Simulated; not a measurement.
# InBi (model cell, started as layered BN type): from the cell to its phonons, part 2 of 2

Aim: the vibrations of InBi (model cell, started as layered BN type), their spectra, and whether the structure is stable.

DFT LDA, scalar-relativistic, plane waves, PAW.

So far. Step 3 (Tight relaxation): The forces vanish by symmetry and the pressure is -0.004 GPa, within the tolerances set. The cell now holds 35.02 Å³/atom. The relaxed cell has a = 5.130, c = 6.145 Å (conventional setting).

The structure was built from a prototype and need not be the compound's stable phase.

## 4. Zone-centre response

The zone centre comes first: it holds the modes that light can see, as far as symmetry allows. No field response is asked, since the mesh shows no gap.

Contents of input.yaml:

```yaml
crystal:
  lattice:
    - [5.1301852764, -2.998e-06, 0.0]
    - [-2.5650900419, 4.4428722745, 0.0]
    - [0.0, 0.0, 6.1452766574]
  atoms:
    - { symbol: In, position: [0.3333333333, 0.6666666667, 0.25] }
    - { symbol: In, position: [0.6666666667, 0.3333333333, 0.75] }
    - { symbol: Bi, position: [0.6666666667, 0.3333333333, 0.25] }
    - { symbol: Bi, position: [0.3333333333, 0.6666666667, 0.75] }
kpoints:
  mp_grid: { grid: [10, 10, 6] }
hamiltonian:
  xc: lda
scf:
  occupations: { method: methfessel_paxton, width: 0.15 }
output:
  eigenvalues: true
phonons:
  method: dfpt
```

Command:

```
$ dft run input.yaml --threads 4 --pin off --max-ram 7168MiB --backend cpu --events-out ev --progress --plain --runs-dir out
```

Numbers of over 12 decimals in the logs are rounded to 6 here.

Output:

```text
[...]
Crystal: 4 atoms, lattice volume = 140.068 Å³
Basis set: ecut = 420 eV, 2739 PW (Γ), exchange–correlation on 72×72×96 points (8 copies of the dense FFT grid, shifted against one another)
Bands: 34, of which v1, the nominal top of the filled ones, is band 28 counted from 1 (27 counted from 0)
Symmetry: 24 space group operations
k-points: 172 of 600 (irreducible under 2 space group operations, time reversal used)
[...]
SCF iter   1: F=—  HF=-35085.382763 eV  |F-HF|=—  |Δ(HF+E_count)|=         —  Δρ=5.81e-3  dr2=3.08e-2  ethr=1.77e-3  ⟨swp⟩=6.3  Hψ=25060  notcnv=0
[...]
SCF iter   8: F=-35085.372270 eV  HF=-35085.372270 eV  |F-HF|=7.28e-12  |Δ(HF+E_count)|=  8.73e-11  S|Δr|=    0.00e0  Δρ=6.79e-8  dr2=7.30e-12  ethr=1.00e-12  ⟨swp⟩=10.3  Hψ=38799  notcnv=0
SCF 1 converged in 8 iterations: F = -35085.372270 eV  dr2 = 7.30e-12
[...]
DFPT response loops at Γ: preconditioner auto → Kerker (q_TF=auto, 2.342 Å⁻¹) (partly filled bands, converged f_vac=0.112); β = 1.00, the filter's whole step (`scf.mixing.beta` (0.50) is not read by the response loops under this deck's `scf.mixing.preconditioner`; to damp them name `kerker` or `kerker_dos`, under which they read `scf.mixing.beta`, and type it under 1.00, their step now; both keys bind the ground state too); Broyden in place of MSR1
SCF converged after 8 iterations
[...]
Free energy (F): -35085.372270 eV
[...]
Internal energy: -35085.372880 eV  (E = F + TS)
E sigma→0 (E₀):  -35085.372423 eV
Entropy (-TS):   0.000610 eV (0.153 meV/atom)
Fermi energy:    7.649851 eV
[...]
--- Band table (eV; the first three rows and the last of 172) ---
  k-point 0: bands = [... 24 lower, 5.6814, 5.6814, 5.9525, 7.6435, 7.7147, 7.7147, 9.8628, 9.8628, ... 2 higher]
  k-point 1: bands = [... 24 lower, 5.2436, 5.7914, 5.7914, 7.5522, 7.5522, 8.6388, 9.8855, 9.8855, ... 2 higher]
  k-point 2: bands = [... 24 lower, 6.1070, 6.1070, 6.3984, 7.1180, 7.1180, 10.0085, 10.0825, 10.0825, ... 2 higher]
  k-point 171: bands = [... 24 lower, 4.3210, 5.3374, 6.3538, 6.5735, 8.3200, 10.0791, 10.6052, 11.9803, ... 2 higher]
--- Phonons (Γ-DFPT): 4 representative perturbations + reference, on 172 of 600 k-points (Σ response iterations 12) ---
  k mesh reduced under 2 symmetry operations, with k and −k counted as one. Each operation leaves every solved perturbation unchanged. A smaller set is not used because it would not reduce the number of displacements times k-points to solve
  ASR residual: 5.638e-5 → 0.000e0 eV/Å²; symmetrization residual: 1.678e-4 eV/Å²
  ASR residual per site (eV/Å²): 5.64e-5 5.64e-5 8.95e-6 8.95e-6
  Γ frequencies (cm⁻¹): -13.22 -13.22 -13.12 0.00 0.00 0.00 100.45 110.02 127.92 127.92 130.54 130.54
  non-analytic LO–TO correction: not included (Born effective charges unavailable; polar crystals: no LO–TO splitting at Γ)
```

The job ended after 100 s (4 threads of Arm Neoverse V2, shared host; peak memory 2.9 GiB).

This step gave:

```
sum-rule residual before enforcement                    : 5.64e-5 eV/Å²
point group                                             : 6/mmm
highest optical mode at the zone centre (no LO-TO term) : 130.5 cm⁻¹
lowest optical zone-centre mode                         : -13.22 cm⁻¹
```

Patterns of degenerate modes are one choice out of their space. The modes at Γ (shares of kinetic energy by element, %) (negative means imaginary):

| mode | frequency (cm⁻¹) | symmetry | In % | Bi % |
| --- | --- | --- | --- | --- |
| 1 | -13.2 | E2g | 39 | 61 |
| 2 | -13.2 | E2g | 39 | 61 |
| 3 | -13.1 | B1g | 41 | 59 |
| 4 | 0.0 | acoustic | 35 | 65 |
| 5 | 0.0 | acoustic | 35 | 65 |
| 6 | 0.0 | acoustic | 35 | 65 |
| 7 | 100.5 | A2u | 65 | 35 |
| 8 | 110.0 | B1g | 59 | 41 |
| 9 | 127.9 | E1u | 65 | 35 |
| 10 | 127.9 | E1u | 65 | 35 |
| 11 | 130.5 | E2g | 61 | 39 |
| 12 | 130.5 | E2g | 61 | 39 |

Displacements in mode 2 (-13.2 cm⁻¹), the largest set to 1:
```
In1 -0.03 -1.00  0.00
In2  0.03  1.00  0.00
Bi3 -0.02 -0.92  0.00
Bi4  0.02  0.92  0.00
```

Displacements in mode 9 (127.9 cm⁻¹), the largest set to 1:
```
In1  0.00  1.00  0.00
In2  0.00  1.00  0.00
Bi3  0.00 -0.55  0.00
Bi4  0.00 -0.55  0.00
```

Before it was imposed, the acoustic sum rule was missed by 5.6e-5 eV/Å². Small misses are needed for a sound result but don't prove that mesh and cutoff are converged. The lowest optical mode is imaginary, 13.2i cm⁻¹, so the energy falls along it.

## 5. Response at finite wavevector

The mesh has a single point along some directions, so zone-edge points there are not solved. Linear response on a 2×2×1 q mesh gives force constants as far as a supercell of that size would.

Edit input.yaml of step 4 so:

```diff
@@ -20 +20,9 @@
   method: dfpt
+  qmesh: [2, 2, 1]
+  temperatures: { t_max: 1000, t_step: 50 }
+  qpath:
+    path:
+      - [[0.0, 0.0, 0.0], [0.5, 0.0, 0.0], [0.33333333, 0.33333333, 0.0], [0.0, 0.0, 0.0], [0.0, 0.0, 0.5], [0.5, 0.0, 0.5], [0.33333333, 0.33333333, 0.5], [0.0, 0.0, 0.5]]
+      - [[0.5, 0.0, 0.5], [0.5, 0.0, 0.0]]
+      - [[0.33333333, 0.33333333, 0.5], [0.33333333, 0.33333333, 0.0]]
+    npoints: 10
```

Output:

```text
[...]
Crystal: 4 atoms, lattice volume = 140.068 Å³
Basis set: ecut = 420 eV, 2739 PW (Γ), exchange–correlation on 72×72×96 points (8 copies of the dense FFT grid, shifted against one another)
Bands: 34, of which v1, the nominal top of the filled ones, is band 28 counted from 1 (27 counted from 0)
Symmetry: 24 space group operations
k-points: 56 of 600
[...]
SCF iter   1: F=—  HF=-35085.382744 eV  |F-HF|=—  |Δ(HF+E_count)|=         —  Δρ=5.81e-3  dr2=3.07e-2  ethr=1.77e-3  ⟨swp⟩=6.4  Hψ=8095  notcnv=0
[...]
SCF iter   8: F=-35085.372270 eV  HF=-35085.372270 eV  |F-HF|=7.28e-12  |Δ(HF+E_count)|=  8.00e-11  S|Δr|=    0.00e0  Δρ=6.70e-8  dr2=6.99e-12  ethr=1.00e-12  ⟨swp⟩=10.2  Hψ=12389  notcnv=0
SCF 1 converged in 8 iterations: F = -35085.372270 eV  dr2 = 6.99e-12
[...]
phonons: the bands overlap, so this run is a metal and interpolates without the dipole-dipole term. If the crystal is really an insulator or semiconductor, its LO-TO splitting is missing
NSCF: frozen V_eff on 56 k-points
[...]
DFPT response loops at q = (0, 0, 0) (fractional): preconditioner auto → Kerker (q_TF=auto, 2.342 Å⁻¹) (partly filled bands, converged f_vac=0.112); β = 1.00, the filter's whole step (`scf.mixing.beta` (0.50) is not read by the response loops under this deck's `scf.mixing.preconditioner`; to damp them name `kerker` or `kerker_dos`, under which they read `scf.mixing.beta`, and type it under 1.00, their step now; both keys bind the ground state too); Broyden in place of MSR1
[...]
SCF converged after 8 iterations
[...]
Free energy (F): -35085.372270 eV
[...]
Internal energy: -35085.372880 eV  (E = F + TS)
E sigma→0 (E₀):  -35085.372423 eV
Entropy (-TS):   0.000610 eV (0.153 meV/atom)
Fermi energy:    7.649851 eV
[...]
--- Band table (eV; the first three rows and the last of 56) ---
  k-point 0: bands = [... 24 lower, 5.6814, 5.6814, 5.9525, 7.6435, 7.7147, 7.7147, 9.8628, 9.8628, ... 2 higher]
  k-point 1: bands = [... 24 lower, 5.2436, 5.7914, 5.7914, 7.5522, 7.5522, 8.6388, 9.8855, 9.8855, ... 2 higher]
  k-point 2: bands = [... 24 lower, 6.1070, 6.1070, 6.3984, 7.1180, 7.1180, 10.0085, 10.0825, 10.0825, ... 2 higher]
  k-point 55: bands = [... 24 lower, 4.8947, 4.8947, 8.4523, 8.4523, 10.1735, 10.1735, 10.5087, 10.5087, ... 2 higher]
--- Phonons (Γ-DFPT): 4 representative perturbations + reference (Σ response iterations 12) ---
  ASR residual: 6.747e-5 → 0.000e0 eV/Å²; symmetrization residual: 4.177e-5 eV/Å²
  ASR residual per site (eV/Å²): 6.75e-5 6.75e-5 1.83e-5 1.83e-5
[...]
--- Phonons (arbitrary-q DFPT): 2 irreducible q on the 2×2×1 mesh ---
  q = [0.0000, 0.0000, 0.0000] (star 1, of the zone-centre solve; hermiticity 1.75e-5, symmetrization 1.17e-6): -13.22 -13.22 -13.12 -0.00 0.00 0.00 100.45 110.02 127.92 127.92 130.54 130.54
  q = [0.0000, -0.5000, 0.0000] (star 3, 6 solved perturbations in 1080 linear systems a pass and spin channel, the states on 208 of 600 k-point pairs; hermiticity 3.02e-5, symmetrization 6.36e-6): -16.45 6.54 19.71 23.81 67.82 76.54 98.44 102.02 104.43 106.90 118.72 124.16
  sum rule: each row above includes the acoustic sum rule's correction from the zone centre's row sums; it moved no ω² by more than (0.40 cm⁻¹)²
  mesh force constants: q→R imaginary residual 2.03e-17; ASR residual 6.747e-5 → 0.000e0 eV/Å²; symmetrization residual 6.217e-15 eV/Å²
  interpolated dispersion: 93 rows × 12 modes
  density of states and harmonic sums: on the 14×14×10 q-mesh, interpolated from the force constants of a 2×2×1 supercell (no non-analytic term)
  largest difference from the sums on the solved wave vectors: F 3.09e-1 eV, S 4.29e-4 and C_V 1.19e-4 eV/K
  zero-point energy: 0.053970 eV/cell   skipped modes (ω ≤ 0): 159, of them read as no rigid motion or as one in doubt: 156 (8.663e-1 modes/cell left out, lowest -16.89 cm⁻¹)   left out of the sums: 7.23e-2 of the cell's modes: C_V's classical limit lies that fraction below 3 k_B per atom; for a crystal, a wire or a layer, F and S can be off by more, and a phonons.interpolated_qmesh denser along its periods is the remedy for the sampling
```

Elapsed: 3.6 min, on 4 threads; peak memory 2.7 GiB.

This step gave:

```yaml
sum_rule_residual_before_enforcement: 6.75e-5 eV/Å²
lowest_mode_on_the_q_mesh_acoustic_modes_at_gamma_apart: -16.45 cm⁻¹
highest_frequency_at_a_solved_wavevector_no_lo_to_term_at_gamma: 130.5 cm⁻¹
```

Frequencies (cm⁻¹) solved at each irreducible wavevector; negative means imaginary. Frequencies by wavevector, by row:

```
q in reciprocal lattice units  star  mode 1  mode 2  mode 3  mode 4  mode 10  mode 11  mode 12
                        0 0 0     1   -13.2   -13.2   -13.1       0    127.9    130.5    130.5
                     0 -0.5 0     3   -16.4     6.5    19.7    23.8    106.9    118.7    124.2
```

Symmetry leaves 2 wavevectors to solve. The lowest mode among them, the acoustic zeros apart, lies at q = (0, -0.5, 0) and is imaginary, 16.4i cm⁻¹, so the energy falls along it.

## 6. Another isotope

An isotope changes the mass and not the force constants, so no new electronic calculation is needed; the shifts show which modes move this element.

The same force constants with the mass of In changed from 114.818 to 112.904 u (phonopy, no LO-TO term). Both lists are sorted by frequency; levels can cross, so a row need not hold one and the same mode. Modes under 3 cm⁻¹ are left out. Isotope shifts, by row:

```csv
q,rank,natural mass (cm⁻¹),changed mass (cm⁻¹)
0 0 0,1,-13.22,-13.26
0 0 0,2,-13.22,-13.26
0 0 0,3,-13.12,-13.17
0 0 0,7,100.5,101
0 0 0,8,110,110.6
0 0 0,9,127.9,128.6
0 0 0,10,127.9,128.6
0 0 0,11,130.5,131.2
0 0 0,12,130.5,131.2
0 -0.5 0,1,-16.45,-16.51
0 -0.5 0,2,6.54,6.56
0 -0.5 0,3,19.71,19.78
0 -0.5 0,4,23.81,23.89
0 -0.5 0,5,67.82,67.82
0 -0.5 0,6,76.54,76.62
0 -0.5 0,7,98.44,99.27
0 -0.5 0,8,102,102.5
0 -0.5 0,9,104.4,105
0 -0.5 0,10,106.9,107.7
0 -0.5 0,11,118.7,119.3
0 -0.5 0,12,124.2,124.8
```

A mode of this element alone would shift by +0.84 %. The highest zone-centre frequency without the field goes from 130.5 to 131.2 cm⁻¹ (+0.5 %).

## 7. Results

- space group after relaxation (within 0.01 Å): P6_3/mmc
- volume per atom: 35.0 Å³
- electronic character: no gap on this mesh
- highest optical mode at the zone centre (no LO-TO term): 131 cm⁻¹
- lowest optical zone-centre mode: -13.2 cm⁻¹
- lowest mode on the q mesh (acoustic modes at Γ apart): -16.4 cm⁻¹
- imaginary modes on the 2×2×1 q mesh: yes

Modes are clearly imaginary (beyond 10i cm⁻¹) at 2 of the 2 irreducible wavevectors, most at q = (0, -0.5, 0) (16.4i cm⁻¹), so this structure is not a minimum of the energy. The optical modes at Γ span -13 to 131 cm⁻¹ (negative means imaginary). The q mesh is too sparse to interpolate, so only the solved wavevectors are given. With no gap, or one that is small against the smearing, the frequencies hang on the k mesh and the smearing, most of all near Kohn anomalies. Spin-orbit coupling is left out, which can matter for the heavy elements here. A phonon run warned that its eigensolver left some bands unconverged in a pass. The starting cell was built on a prototype and not taken from a measurement, so the phase need not exist. These are harmonic frequencies at zero temperature: anharmonic shifts, linewidths and thermal expansion are left out.

[Logs are printed without paths, hosts, clocks, repeated set-up lines and the standing remarks that a program may print on its own settings, such as how far it seeks lower states.]

[Hosts, paths, dates, database ids (printed as entryN), source tags and the programs' standing remarks are cut or masked in the printed files.]
